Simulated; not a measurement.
Computed results, one entry a study.

(LiCl)1(MgS)3 [001] superlattice, started as rocksalt type: phonons and vibrational spectra. Symmetry: P4/mmm, No. 123, tetragonal system. Conventional cell: a = 3.676 Å, b = 3.676 Å, c = 10.504 Å, α = 90.00°, β = 90.00°, γ = 90.00°. Cl has 4 Li at 2.60 Å and 2 Mg at 2.68 Å nearest. Li has 4 Cl at 2.60 Å and 2 S at 2.61 Å nearest. Nearest to Mg lie 5 S at 2.57 to 2.60 Å and 1 Cl at 2.68 Å. Nearest to Mg lie 6 S at 2.60 to 2.65 Å. S has 5 Mg at 2.60 to 2.65 Å and 1 Li at 2.61 Å nearest. Nearest to S lie 6 Mg at 2.57 to 2.60 Å. Farther neighbours and most contacts between anions are not listed. The calculation used DFT PBE, scalar-relativistic, plane waves, PAW, with cutoff 420 eV, 8×8×2 k-mesh, fixed occupations in one of its runs. The space group after relaxation (within 0.01 Å) is P4/mmm, the volume per atom is 17.7 Å³ and the gap on the k-mesh is 2.83 eV. The highest optical mode at the zone centre (no LO-TO term) is 322 cm⁻¹ and the top of the zone-centre spectrum with the field is 395 cm⁻¹. The lowest optical zone-centre mode is 102 cm⁻¹. The mean high-frequency dielectric constant is 4.71, the mean static dielectric constant is 16.0 and the largest Born charge (third of the trace) is 2.32 e. The imaginary modes at Γ (the only wavevector solved) are none. It took 3 runs, 7.6 min in all on 4 threads of Arm Neoverse V1, shared host (the runs of this entry). The structure is stable against zone-centre distortions, since no mode there is imaginary; other wavevectors were not solved, so zone-boundary instabilities are untested. Without the field, the optical modes at Γ span 102 to 322 cm⁻¹. The structure was built from a prototype and need not be the compound's stable phase. The program's warnings: field response mesh resolution. With the field response the log warns that the k mesh is coarse for the force constants too, so the frequencies may not be converged. The starting cell was built on a prototype and not taken from a measurement, so the phase need not exist. With the macroscopic field of the longitudinal modes the top of the zone-centre spectrum lies at 395 cm⁻¹, against 322 cm⁻¹ without it. These are harmonic frequencies at zero temperature: anharmonic shifts, linewidths and thermal expansion are left out.

```
Cl Li Mg S
1.0
     2.59936    2.59936    0.00000
    -2.59936    2.59936    0.00000
     0.00000    0.00000   10.50390
Cl Li Mg S
1 1 3 3
Direct
  0.50000 0.50000 0.00000
  0.00000 0.00000 0.00000
  0.50000 0.50000 0.25529
  0.00000 0.00000 0.50000
  0.50000 0.50000 0.74471
  0.00000 0.00000 0.24816
  0.50000 0.50000 0.50000
  0.00000 0.00000 0.75184
```

[Logs are printed without paths, hosts, clocks, repeated set-up lines and the standing remarks that a program may print on its own settings, such as how far it seeks lower states.]

[Hosts, paths, dates, database ids (printed as entryN), source tags and the programs' standing remarks are cut or masked in the printed files.]
